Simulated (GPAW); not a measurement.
# Core-hole calculation of the S K edge in ZrS (Fm-3m), part 2 of 3

Aim: the near-edge shape at the S K edge of ZrS (Fm-3m), and what the core hole does to it.

GPAW 26.7.0; X-ray absorption from dipole matrix elements to empty bands, plane-wave PAW LDA.

So far. Step 2 (Ground state of the crystal): The mesh shows no gap, so the system is treated as a metal and the core electron is put at the Fermi level (neutral cell). Step 3 (Spectrum without a core hole, S atom 2): Main maxima below 24 eV (height): 1.7 eV (1.31), 5.4 eV (1.30), 7.5 eV (1.90), 12.6 eV (0.91) and 18.0 eV (0.91). A K edge sees empty p states; the first features are S p mixed into the empty d states of the Zr neighbours, and the broad ones above probably into the cations' higher empty bands.

The database entry behind the starting cell differs from later determinations by our own check (an axis about 1.9 % long against later determinations), so it need not match the best structure at ambient conditions.

## (5) Spectrum with XCH, S atom 2

The holes are 7.4 Å apart. In GPAW the data set carries the hole's charge, so charge=0 means a charged cell and charge=-1 a neutral one. The excited electron is kept in the cell, where it fills the lowest empty states and screens the hole. After the field has converged, empty bands are computed with the density fixed and the dipole matrix elements are summed.

Contents of xas.py:

```python
import numpy as np
from ase import Atoms
from ase.parallel import parprint, paropen
from gpaw import GPAW, PW, FermiDirac, Mixer, MixerDif, setup_paths
from gpaw.test import gen
setup_paths.insert(0, '.')
gen('S', name='fch1s', xcname='LDA', corehole=(1, 0, 1), write_xml=True)
from gpaw.mpi import world
world.barrier()

atoms = Atoms('Zr8S8',
    cell=[[0, 5.25, 5.25],
     [5.25, 0, 5.25],
     [5.25, 5.25, 0]],
    scaled_positions=[[0, 0, 0],
     [0, 0, 0.5],
     [0, 0.5, 0],
     [0.5, 0, 0],
     [0, 0.5, 0.5],
     [0.5, 0, 0.5],
     [0.5, 0.5, 0],
     [0.5, 0.5, 0.5],
     [0.25, 0.25, 0.25],
     [0.25, 0.25, 0.75],
     [0.25, 0.75, 0.25],
     [0.75, 0.25, 0.25],
     [0.25, 0.75, 0.75],
     [0.75, 0.25, 0.75],
     [0.75, 0.75, 0.25],
     [0.75, 0.75, 0.75]],
    pbc=True)
atoms.calc = calc = GPAW(legacy_gpaw=True, mode=PW(430), xc='LDA', setups={8: 'fch1s'},
    kpts={'size': (4, 4, 4), 'gamma': True}, occupations=FermiDirac(0.1),
    charge=-1, mixer=Mixer(0.1, 5, 50), maxiter=150,
    convergence={'density': 0.0001}, txt='scf.txt')
energy = atoms.get_potential_energy() + calc.get_reference_energy()
ef = calc.get_fermi_level()
out = dict(energy=energy, fermi=ef, forces=atoms.get_forces().tolist())
parprint(f'all-electron energy {energy:.4f} eV, Fermi level {ef:.4f} eV')
ev = np.array([[calc.get_eigenvalues(k, s) for k in range(len(calc.get_ibz_k_points()))] for s in range(calc.get_number_of_spins())])
out['homo'], out['lumo'], out['counts'] = ev[ev < ef].max(), ev[ev > ef].min(), sorted(set((ev < ef).sum((0, 2)).tolist()))
out['filled'] = (ev[:, 0] < ef).sum(1).tolist()

from ase.units import Ha
from gpaw.xas import dipole_matrix_elements
nb = int(calc.get_number_of_electrons() / 2) + 215
top, nb = nb, nb + 8 + nb // 12
nscf = calc.fixed_density(kpts={'size': (5, 5, 5), 'gamma': True}, nbands=nb,
    convergence={'bands': top, 'eigenstates': 1e-5}, maxiter=60, txt='nscf.txt')
cell = atoms.cell.array
ops = [cell.T @ U.T @ np.linalg.inv(cell.T) for U in nscf.wfs.kd.symmetry.op_scc]
E = np.arange(-6, 34, 0.1)
fwhm = np.interp(E, [4, 25], [0.9, 3.5])
Y, X, zero, highest = 0, 0, 1e9, 1e9
for spin in range(nscf.get_number_of_spins()):
    wfs = nscf.wfs
    A = dipole_matrix_elements(wfs.setups[8])
    eps = np.zeros((wfs.kd.nibzkpts, nb))
    d = np.zeros((3, A.shape[1], wfs.kd.nibzkpts, nb), complex)
    for kpt in wfs.kpt_u:
        if kpt.s == spin and 8 in kpt.P_ani:
            eps[kpt.k] = kpt.eps_n * Ha
            d[:, :, kpt.k] = (kpt.weight * wfs.nspins / 2) ** 0.5 * np.inner(A, kpt.P_ani[8])
    world.sum(eps)
    world.sum(d)
    T = np.einsum('amkn,bmkn->abkn', d, d.conj()).real
    T = sum(np.einsum('ai,ijkn,bj->abkn', R, T, R) for R in ops) / len(ops)
    empty = eps > ef
    zero, highest = min(zero, eps[empty].min()), min(highest, eps[:, top - 1].min())
    lines = [(eps, T, empty)] if spin == 0 else lines + [(eps, T, empty)]
for eps, T, empty in lines:
    f = np.einsum('aakn->akn', T).reshape(3, -1)
    x = eps.ravel() - zero
    w = np.interp(x, E, fwhm) / 2.35482
    g = np.exp(-0.5 * ((E[:, None] - x) / w) ** 2) / (w * (2 * np.pi) ** 0.5)
    Y = Y + (f * empty.ravel()) @ g.T
    X = X + (f * ~empty.ravel()) @ g.T
out.update(E=E.round(2).tolist(), xas=Y.tolist(), xes=X.tolist(), zero=zero, valid=highest - zero, nk=len(eps), nb=nb)
for i in range(0, len(E), 10):
    parprint(f'{E[i]:7.2f}', *(f'{v:10.3e}' for v in Y[:, i]))
import json
with paropen('out.json', 'w') as f:
    json.dump(out, f)
```

The run is started by

```
OMP_NUM_THREADS=1 mpirun -n 4 gpaw python xas.py
```

Numbers of over 12 decimals in the logs are rounded to 6 here.

Output:

```text
Input parameters:
  charge: -1
  convergence: {density: 0.0001}
  kpts: {gamma: True,
         size: (4, 4, 4)}
  maxiter: 150
  mixer: {backend: pulay,
          beta: 0.1,
          method: separate,
          nmaxold: 5,
          weight: 50}
  mode: {ecut: 430.0,
         name: pw}
  occupations: {fixmagmom: False,
                name: fermi-dirac,
                width: 0.1}
  setups: {8: fch1s}

Initialize ...

[... PAW data sets ...]

Reference energy: -866404.143246  # eV

Spin-paired calculation

[... convergence settings ...]
Symmetries present (total): 24
  [... symmetry matrices ...]

64 k-points: 4 x 4 x 4 Monkhorst-Pack grid + [1/8,1/8,1/8]
8 k-points in the irreducible part of the Brillouin zone
       k-points in crystal coordinates                weights
   0:     0.00000000    0.00000000    0.00000000          1/64
   1:     0.25000000    0.25000000    0.00000000          6/64
   2:     0.25000000    0.25000000    0.25000000          8/64
   3:     0.50000000    0.25000000   -0.25000000          6/64
   4:     0.50000000    0.25000000    0.25000000         12/64
   5:     0.50000000    0.50000000    0.00000000          3/64
   6:     0.50000000    0.50000000    0.25000000         24/64
   7:     0.50000000    0.50000000    0.50000000          4/64

Wave functions: Plane wave expansion
  Cutoff energy: 430.000 eV
  Number of coefficients (min, max): 5836, 5961
  Pulay-stress correction: 0.000000 eV/Ang^3 (de/decut=0.000000)
  Using FFTW library
  Wavefunction extrapolation:
    Improved wavefunction reuse through dual PAW basis

Occupation numbers: Fermi-Dirac:
  width: 0.1000  # eV

Eigensolver
   Davidson(niter=2)

Densities:
  Coarse grid: 36*36*36 grid
  Fine grid: 72*72*72 grid
  Total Charge: 0.000000

Density mixing:
  Method: separate
  Backend: pulay
  Linear mixing parameter: 0.1
  old densities: 5
  Width of damping distribution: 1.1
  Damping of long wavelength oscillations: 50

[... Hamiltonian set-up ...]
Number of atoms: 16
Number of atomic orbitals: 136
Number of bands in calculation: 91
Number of valence electrons: 145
Bands to converge: occupied

... initialized

Initializing position-dependent things.

Density initialized from atomic densities
Creating initial wave functions:
  91 bands from LCAO basis set

                               S
                       S

                         S

                 S     Zr    S
               Zr    S

                 Zr    S
         Zr    S     Zr

             Zr

               Zr
       Zr

Atomic positions and initial magnetic moments

Positions:
   0 Zr     0.000000    0.000000    0.000000    ( 0.0000,  0.0000,  0.0000)
   1 Zr     2.625000    2.625000    0.000000    ( 0.0000,  0.0000,  0.0000)
   2 Zr     2.625000    0.000000    2.625000    ( 0.0000,  0.0000,  0.0000)
   3 Zr     0.000000    2.625000    2.625000    ( 0.0000,  0.0000,  0.0000)
   4 Zr     5.250000    2.625000    2.625000    ( 0.0000,  0.0000,  0.0000)
   5 Zr     2.625000    5.250000    2.625000    ( 0.0000,  0.0000,  0.0000)
   6 Zr     2.625000    2.625000    5.250000    ( 0.0000,  0.0000,  0.0000)
[...]
13 S      5.250000    7.875000    5.250000    ( 0.0000,  0.0000,  0.0000)
  14 S      5.250000    5.250000    7.875000    ( 0.0000,  0.0000,  0.0000)
  15 S      7.875000    7.875000    7.875000    ( 0.0000,  0.0000,  0.0000)

Unit cell:
           periodic     x           y           z      points  spacing
  1. axis:    yes    0.000000    5.250000    5.250000    36     0.1684
  2. axis:    yes    5.250000    0.000000    5.250000    36     0.1684
  3. axis:    yes    5.250000    5.250000    0.000000    36     0.1684

  Lengths:   7.424621   7.424621   7.424621
  Angles:   60.000000  60.000000  60.000000

Effective grid spacing dv^(1/3) = 0.1837

iter:   1  -141.570089
iter:   2  -139.309603   -0.50  -1.29
iter:   3  -137.518465   -0.61  -1.39
iter:   4  -137.467900   -1.54  -1.58
iter:   5  -137.420924   -1.83  -1.67
iter:   6  -137.590892   -1.67  -1.80
iter:   7  -137.543654   -1.85  -2.18
iter:   8  -137.455032   -2.47  -2.23
iter:   9  -137.456013   -2.86  -2.63
iter:  10  -137.453865c  -3.86  -2.84
iter:  11  -137.453605c  -4.33  -3.09
iter:  12  -137.453615c  -4.42  -3.33
iter:  13  -137.453524c  -5.09  -3.58
iter:  14  -137.453540c  -5.47  -3.71
iter:  15  -137.453593c  -5.76  -3.81
iter:  16  -137.453582c  -5.36  -3.98
iter:  17  -137.453571c  -6.45  -4.50c
iter:  18  -137.453564c  -6.52  -4.76c
iter:  19  -137.453562c  -6.83  -4.85c
iter:  20  -137.453559c  -7.18  -4.96c
iter:  21  -137.453561c  -7.46c -5.13c

Converged after 21 iterations.

Dipole moment: (-0.300499, -0.300499, -0.300499) |e|*Ang

Energy contributions relative to reference atoms: (reference = -866404.143246)

Kinetic:        +52.806922
Potential:      -54.283091
External:        +0.000000
XC:            -137.504695
Entropy (-ST):   -0.442366
Local:           +1.748486
SIC:             +0.000000
--------------------------
Free energy:   -137.674744
Extrapolated:  -137.453561

Showing only first 2 kpts
 Kpt  Band  Eigenvalues  Occupancy
  0    70     10.31382    1.99890
  0    71     10.31382    1.99890
  0    72     11.47824    0.03140
  0    73     11.47824    0.03140

  1    70     10.55430    1.98789
  1    71     11.24564    0.28068
  1    72     11.29960    0.17382
[...]
Fermi level: 11.06440

No gap
No difference between direct/indirect transitions

Forces in eV/Ang:
  0 Zr   -0.00000    0.00000   -0.00000
  1 Zr    0.00000    0.00000   -0.47660
  2 Zr    0.00000   -0.47660   -0.00000
  3 Zr   -0.47660   -0.00000   -0.00000
  4 Zr    0.47660    0.00000   -0.00000
  5 Zr    0.00000    0.47660    0.00000
  6 Zr   -0.00000    0.00000    0.47660
[...]
13 S    -0.00000   -0.00000    0.00000
 14 S    -0.00000    0.00000   -0.00000
 15 S     0.00000   -0.00000   -0.00000
Scalar-relativistic atomic LDA calculation for S (Sulfur, Z=16)
Core hole in 1s state (1s occupation: 1.0)
450 radial gridpoints.
|------------------------------------------------|
|------------------------------------------------|
[... the atom generator's iteration count ...]

Energy contributions:
-------------------------
Kinetic:     +307.027779
XC:           -20.036781
Potential:   -593.463960
-------------------------
Total:       -306.472962

state      eigenvalue         ekin         rmax
-----------------------------------------------
1s^1.0 :   -94.587655   125.271961        0.063
2s^2.0 :    -9.346963    20.537295        0.374
2p^6.0 :    -7.528664    20.376522        0.303
3s^2.0 :    -1.141348     3.532854        1.290
3p^4.0 :    -0.722112     2.839097        1.384
-----------------------------------------------
(units: Bohr and Hartree)

Generating PAW setup
Kinetic energy of the core from tauc = 289.375410
Cutoffs:
rc(s)=1.840
rc(p)=1.850
rc(d)=1.700
rc(vbar)=1.720
rc(comp)=1.430
rc(nct)=1.850

Kinetic energy of the core states: 288.605682
Charge: 1.0
Core electrons: 9.0
Valence electrons: 6.0
Pseudo-core charge: 0.024693
Shape function alpha=4.890
Pseudo-electron charge 6.344591
state    eigenvalue         norm
--------------------------------
3s(2) :    -1.141348     1.235204
*s    :    -0.141348
3p(4) :    -0.722112     0.962372
*p    :     0.277888
*d    :     0.000000
--------------------------------

Diagonalizing with gridspacing h=0.050

state   all-electron     PAW
-------------------------------
3s:      -1.141348    -1.142157
3p:      -0.722112    -0.722797
*d:                   -0.153507
*f:                   -0.016109
-------------------------------
all-electron energy -866541.5968 eV, Fermi level 11.0644 eV
[...]
31.00  2.334e-06  2.334e-06  2.334e-06
  32.00  1.906e-06  1.906e-06  1.906e-06
  33.00  1.788e-06  1.788e-06  1.788e-06
```

The job ended after 4.9 min (4 MPI ranks of Arm Neoverse V2, shared host; peak memory 0.47 GiB).

The S K spectrum, S atom 2, excited-electron core hole (neutral cell) (energy from the lowest empty level; intensity scaled to a mean of 1 over the first 20 eV):

```
E (eV)  intensity
  -2.0       0.00
  -1.4       0.00
  -0.8       0.02
  -0.2       0.29
   0.4       0.94
   1.0       1.52
   1.6       1.40
   2.2       1.00
   2.8       0.99
   3.4       1.02
   4.0       1.34
   4.6       1.62
   5.2       1.68
   5.8       1.32
   6.4       1.50
   7.0       1.65
   7.6       1.54
   8.2       1.38
   8.8       1.07
   9.4       0.76
  10.0       0.57
  10.6       0.53
  11.2       0.62
  11.8       0.74
  12.4       0.78
  13.0       0.71
  13.6       0.64
  14.2       0.63
  14.8       0.66
  15.4       0.71
  16.0       0.77
  16.6       0.86
  17.2       0.92
  17.8       0.92
  18.4       0.85
  19.0       0.76
  19.6       0.69
  20.2       0.65
  20.8       0.66
  21.4       0.69
  22.0       0.74
  22.6       0.79
  23.2       0.81
  23.8       0.82
  24.4       0.85
  25.0       0.92
  25.6       1.04
  26.2       1.22
  26.8       1.39
  27.4       1.51
  28.0       1.55
  28.6       1.49
  29.2       1.35
  29.8       1.18
  30.4       1.01
  31.0       0.86
  31.6       0.75
```

Main maxima below 24 eV (height): 1.2 eV (1.57), 5.0 eV (1.75), 6.9 eV (1.65), 12.3 eV (0.78) and 17.5 eV (0.93). 

The total-energy difference is 2475.36 eV. One term is added: -16.82 eV, since the hole is spin-paired here and a spin-polarised one costs that much less in the free atom (computed apart). The photon energy is then 2458.54 eV. The functional leaves an error in such absolute values: in the free atom LDA prices this hole 9.1 eV below PBE (computed apart), and PBE is itself good to a few eV.

## (6) Spectrum with HCH, S atom 2

The holes are 7.4 Å apart. The data set carries half a charge, which charge=0 leaves uncompensated but for the background. Half a hole is Slater's transition state, a compromise that weakens the attraction. After the field has converged, empty bands are computed with the density fixed and the dipole matrix elements are summed.

Changed against the first core-hole run: core hole from full to half.

Changes to xas.py since step 5:

```diff
@@ -6,3 +6,3 @@
 setup_paths.insert(0, '.')
-gen('S', name='fch1s', xcname='LDA', corehole=(1, 0, 1), write_xml=True)
+gen('S', name='hch1s', xcname='LDA', corehole=(1, 0, 0.5), write_xml=True)
 from gpaw.mpi import world
@@ -31,5 +31,5 @@
     pbc=True)
-atoms.calc = calc = GPAW(legacy_gpaw=True, mode=PW(430), xc='LDA', setups={8: 'fch1s'},
+atoms.calc = calc = GPAW(legacy_gpaw=True, mode=PW(430), xc='LDA', setups={8: 'hch1s'},
     kpts={'size': (4, 4, 4), 'gamma': True}, occupations=FermiDirac(0.1),
-    charge=-1, mixer=Mixer(0.1, 5, 50), maxiter=150,
+    charge=0, mixer=Mixer(0.1, 5, 50), maxiter=150,
     convergence={'density': 0.0001}, txt='scf.txt')
```

Output:

```text
Input parameters:
  convergence: {density: 0.0001}
  kpts: {gamma: True,
         size: (4, 4, 4)}
  maxiter: 150
  mixer: {backend: pulay,
          beta: 0.1,
          method: separate,
          nmaxold: 5,
          weight: 50}
  mode: {ecut: 430.0,
         name: pw}
  occupations: {fixmagmom: False,
                name: fermi-dirac,
                width: 0.1}
  setups: {8: hch1s}

Initialize ...

[...]
*p    :     0.525881
*d    :     0.000000
--------------------------------

Diagonalizing with gridspacing h=0.050

state   all-electron     PAW
-------------------------------
3s:      -0.872749    -0.873465
3p:      -0.474119    -0.474660
*d:                   -0.023368
*f:                    0.031416
-------------------------------
all-electron energy -867805.5936 eV, Fermi level 11.0059 eV
[...]
32.00  2.418e-06  2.418e-06  2.418e-06
  33.00  2.112e-06  2.112e-06  2.112e-06
[key lines of the parts left out:]
Converged after 21 iterations.
Dipole moment: (-0.132860, -0.132860, -0.132860) |e|*Ang
Free energy:   -136.967595
Fermi level: 11.00590
```

The job ended after 5 min (4 MPI ranks; peak memory 0.46 GiB).

```
E (eV)  first run  this run
  -2.0       0.00      0.00
  -1.0       0.00      0.00
   0.0       0.49      0.47
   1.0       1.52      1.22
   2.0       1.11      1.23
   3.0       1.00      0.95
   4.0       1.34      1.10
   5.0       1.75      1.50
   6.0       1.33      1.33
   7.0       1.65      1.76
   8.0       1.44      1.61
   9.0       0.96      1.23
  10.0       0.57      0.70
  11.0       0.58      0.60
  12.0       0.77      0.79
  13.0       0.71      0.78
  14.0       0.62      0.62
  15.0       0.68      0.63
  16.0       0.77      0.72
  17.0       0.91      0.86
  18.0       0.90      0.91
  19.0       0.76      0.79
  20.0       0.66      0.65
  21.0       0.67      0.62
  22.0       0.74      0.67
  23.0       0.81      0.73
  24.0       0.83      0.75
  25.0       0.92      0.79
  26.0       1.16      0.96
  27.0       1.44      1.24
  28.0       1.55      1.46
  29.0       1.40      1.47
  30.0       1.13      1.28
  31.0       0.86      1.02
```

The scaled spectrum changes by 12 % r.m.s. Another feature, at 7.2 eV (1.78), becomes the highest below 16 eV; the one at 5.0 eV (1.75) is now at 5.2 eV (1.55).

[end of part 2 of 3]

[Banner, clock and machine lines of the logs are left out without a mark of their own.]

[Logs are printed without paths, hosts, clocks, repeated set-up lines and the standing remarks that a program may print on its own settings, such as how far it seeks lower states.]

[Hosts, paths, dates, database ids (printed as entryN), source tags and the programs' standing remarks are cut or masked in the printed files.]

[Lists of maxima count a maximum above −3 eV only where it reaches 4 % of the highest in the window and stands out from its surroundings by 2 % of it (1.5 % where it reaches 55 %); shoulders and weaker maxima are passed over, and of the rest the first, up to two pre-edge ones and the few strongest are named.]
